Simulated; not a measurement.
## What other settings do to the phonons of BeAlGeH (built on the sites of a database entry of CaGaGeH)

Aim: a phonon run on BeAlGeH (built on the sites of a database entry of CaGaGeH) at the usual settings, then tests of other inputs against it.

Program: an electronic-structure code. Level of theory: DFT PBEsol, scalar-relativistic, plane waves, PAW. Results are calculated unless marked as measured.

This is a report of a sequence of runs, with most program output left out.

The structure was built from a prototype and need not be the compound's stable phase.

## (1) Starting point

Symmetry: P3m1, No. 156, trigonal system. The conventional cell has a = 2.795 Å, b = 2.795 Å, c = 6.831 Å, α = 90.00°, β = 90.00°, γ = 120.00°. Be has 3 H at 1.66 Å and 3 Ge at 2.60 Å nearest. Nearest to Al lie 1 H at 1.93 Å. Nearest to Ge lie 3 Be at 2.60 Å and 6 Ge at 2.80 Å. H has 3 Be at 1.66 Å and 1 Al at 1.93 Å nearest. Farther neighbours are not listed.

## (2) Linear response at the zone centre

The cell comes from relaxations at this level that are not shown. The zone centre comes first: it holds the modes that light can see, as far as symmetry allows. No field response is asked, since the mesh shows no gap.

input.yaml

```yaml
crystal:
  lattice:
    - [2.7952054524, 2.3524e-06, 0.0]
    - [-1.3976047635, 2.4207177544, 0.0]
    - [0.0, 0.0, 6.8306594727]
  atoms:
    - { symbol: Be, position: [0.3333333333, 0.6666666667, 0.0044530811] }
    - { symbol: Al, position: [0.0, 0.0, 0.6644662451] }
    - { symbol: Ge, position: [0.6666666667, 0.3333333333, 0.3026019361] }
    - { symbol: H, position: [0.0, 0.0, 0.9472787377] }
kpoints:
  mp_grid: { grid: [18, 18, 8] }
hamiltonian:
  xc: pbesol
scf:
  occupations: { method: methfessel_paxton, width: 0.2 }
output:
  eigenvalues: true
phonons:
  method: dfpt
```

Run with:

```sh
dft run input.yaml --threads 4 --pin off --max-ram 7168MiB --backend cpu --events-out ev --progress --plain --runs-dir out
```

It took 73 s on 4 threads of Arm Neoverse V2, shared host; peak memory 1.7 GiB.

Numbers from this step:

```yaml
volume_per_atom: 11.55 Å³
gap_on_the_k_mesh: 0 eV
sum_rule_residual_before_enforcement: 8.58e-5 eV/Å²
point_group: 3m
highest_optical_mode_at_the_zone_centre_no_lo_to_term: 911.2 cm⁻¹
lowest_optical_zone_centre_mode: 54.86 cm⁻¹
```

Patterns of degenerate modes are one choice out of their space. The modes at Γ (shares of kinetic energy by element, %):

```
mode  frequency (cm⁻¹)  symmetry  Be %  Al %  Ge %  H %
   1               0.0  acoustic     8    25    66    1
   2               0.0  acoustic     8    25    66    1
   3               0.0  acoustic     8    25    66    1
   4              54.9         E     1    69    30    0
   5              54.9         E     1    69    30    0
   6             137.1         E    85     6     4    5
   7             137.1         E    85     6     4    5
   8             197.0        A1     1    70    29    0
   9             288.8        A1    91     5     4    0
  10             854.4         E     6     0     0   94
  11             854.4         E     6     0     0   94
  12             911.2        A1     0     1     0   99
```

Displacements in mode 4 (54.9 cm⁻¹), the largest set to 1:
```
Be1  0.19  0.00  0.00
Al2  1.00  0.00  0.00
Ge3 -0.40  0.00  0.00
H4   0.24  0.00  0.00
```

Displacements in mode 12 (911.2 cm⁻¹), the largest set to 1:
```
Be1  0.00  0.00 -0.01
Al2  0.00  0.00 -0.02
Ge3  0.00  0.00 -0.01
H4   0.00  0.00  1.00
```

Before it was imposed, the acoustic sum rule was missed by 8.6e-5 eV/Å². Small misses are needed for a sound result but don't prove that mesh and cutoff are converged. The lowest optical mode is real, 54.9 cm⁻¹.

## (3) The dispersion

Stability and thermal properties need the whole zone. Linear response on a 3×3×2 q mesh gives force constants as far as a supercell of that size would.

input.yaml: that of step 2 with these lines changed.

```diff
@@ -20 +20,9 @@
   method: dfpt
+  qmesh: [3, 3, 2]
+  temperatures: { t_max: 1000, t_step: 50 }
+  qpath:
+    path:
+      - [[0.0, 0.0, 0.0], [0.5, 0.0, 0.0], [0.33333333, 0.33333333, 0.0], [0.0, 0.0, 0.0], [0.0, 0.0, 0.5], [0.5, 0.0, 0.5], [0.33333333, 0.33333333, 0.5], [0.0, 0.0, 0.5]]
+      - [[0.5, 0.0, 0.5], [0.5, 0.0, 0.0]]
+      - [[0.33333333, 0.33333333, 0.5], [0.33333333, 0.33333333, 0.0]]
+    npoints: 10
```

It took 18 min on 4 threads; peak memory 4 GiB.

This step gave:

| Quantity | Value |
| --- | --- |
| sum-rule residual before enforcement | 8.50e-5 eV/Å² |
| lowest frequency on the path | -206.8 cm⁻¹ |
| highest frequency on the path or at a solved wavevector | 1021 cm⁻¹ |
| lowest mode on the q mesh (acoustic modes at Γ apart) | -206.8 cm⁻¹ |

Frequencies (cm⁻¹) solved at each irreducible wavevector; negative means imaginary. Frequencies by wavevector, by row:

```
q in reciprocal lattice units  star  mode 1  mode 2  mode 3  mode 4  mode 10  mode 11  mode 12
                        0 0 0     1       0       0       0    54.9    854.4    854.4    911.2
                     0 0 -0.5     1   -57.2   -57.2    53.7    53.7    870.9    870.9     1021
                   0 0.3333 0     6   -71.4    69.9    81.8    91.5    813.2    850.4    954.1
                0 0.3333 -0.5     6   -59.5    27.4    87.9   102.7    725.7    856.9    994.7
              0.3333 0.3333 0     2  -152.9    80.2   108.4   155.2    779.5    881.9    964.2
           0.3333 0.3333 -0.5     2  -206.8      93    98.1   149.2    702.9    848.7    992.8
```

Symmetry leaves 6 wavevectors to solve. The lowest mode among them, the acoustic zeros apart, lies at q = (0.333, 0.333, -0.5) and is imaginary, 206.8i cm⁻¹, so the energy falls along it.

## (4) Test: a typed displacement of 0.3 Å

The change under test: a typed displacement of 0.3 Å. A short step drowns in force noise and a long one picks up anharmonic terms. Against the base run the input also has finite displacements, to which this key belongs, in place of linear response, in the unit cell and a cap on SCF iterations.

input.yaml, the sections that differ from step 3:

```yaml
scf:
  occupations: { method: methfessel_paxton, width: 0.2 }
  max_iter: 70
phonons:
  method: fd
  supercell: [1, 1, 1]
  amplitude: 0.3
# crystal, kpoints, hamiltonian, output: as in step 3
```

Wall time 4 min (4 threads); peak memory 0.84 GiB.

The run was cut off at its time limit.

The program's message: “Warning: RAYON”

The fault put into the input: a displacement far too long.

## (5) Test: a typed displacement of 0.08 Å

The change under test: a typed displacement of 0.08 Å. A short step drowns in force noise and a long one picks up anharmonic terms. Against the base run the input also has finite displacements, to which this key belongs, in place of linear response, in the unit cell.

input.yaml: that of step 4 with these lines changed.

```diff
@@ -16,3 +16,2 @@
   occupations: { method: methfessel_paxton, width: 0.2 }
-  max_iter: 70
 output:
@@ -22,2 +21,2 @@
   supercell: [1, 1, 1]
-  amplitude: 0.3
+  amplitude: 0.08
```

Run time: 3.6 min. Hardware: 4 threads; peak memory 0.83 GiB.

The run was cut off at its time limit.

The program's message: “Warning: RAYON”

## (6) Results

| Item | Value |
| --- | --- |
| highest optical mode at the zone centre (no LO-TO term), base | 911 cm⁻¹ |
| lowest optical zone-centre mode, base | 54.9 cm⁻¹ |

**Reading.** With a typed displacement of 0.3 Å the run was stopped at its time limit after 240 s, which says nothing on the setting. With a typed displacement of 0.08 Å the run was stopped at its time limit after 216 s, which says nothing on the setting. The base run itself has imaginary modes: it ran to its end, but the structure is not a minimum. The q mesh stands for a supercell only 8.4 Å across, so branches between the solved wavevectors are rough. With no gap, or one that is small against the smearing, the frequencies hang on the k mesh and the smearing, most of all near Kohn anomalies. A phonon run warned that its eigensolver left some bands unconverged in a pass. The starting cell was built on a prototype and not taken from a measurement, so the phase need not exist. These are harmonic frequencies at zero temperature: anharmonic shifts, linewidths and thermal expansion are left out.

[Logs are printed without paths, hosts, clocks, repeated set-up lines and the standing remarks that a program may print on its own settings, such as how far it seeks lower states.]

[Hosts, paths, dates, database ids (printed as entryN), source tags and the programs' standing remarks are cut or masked in the printed files.]
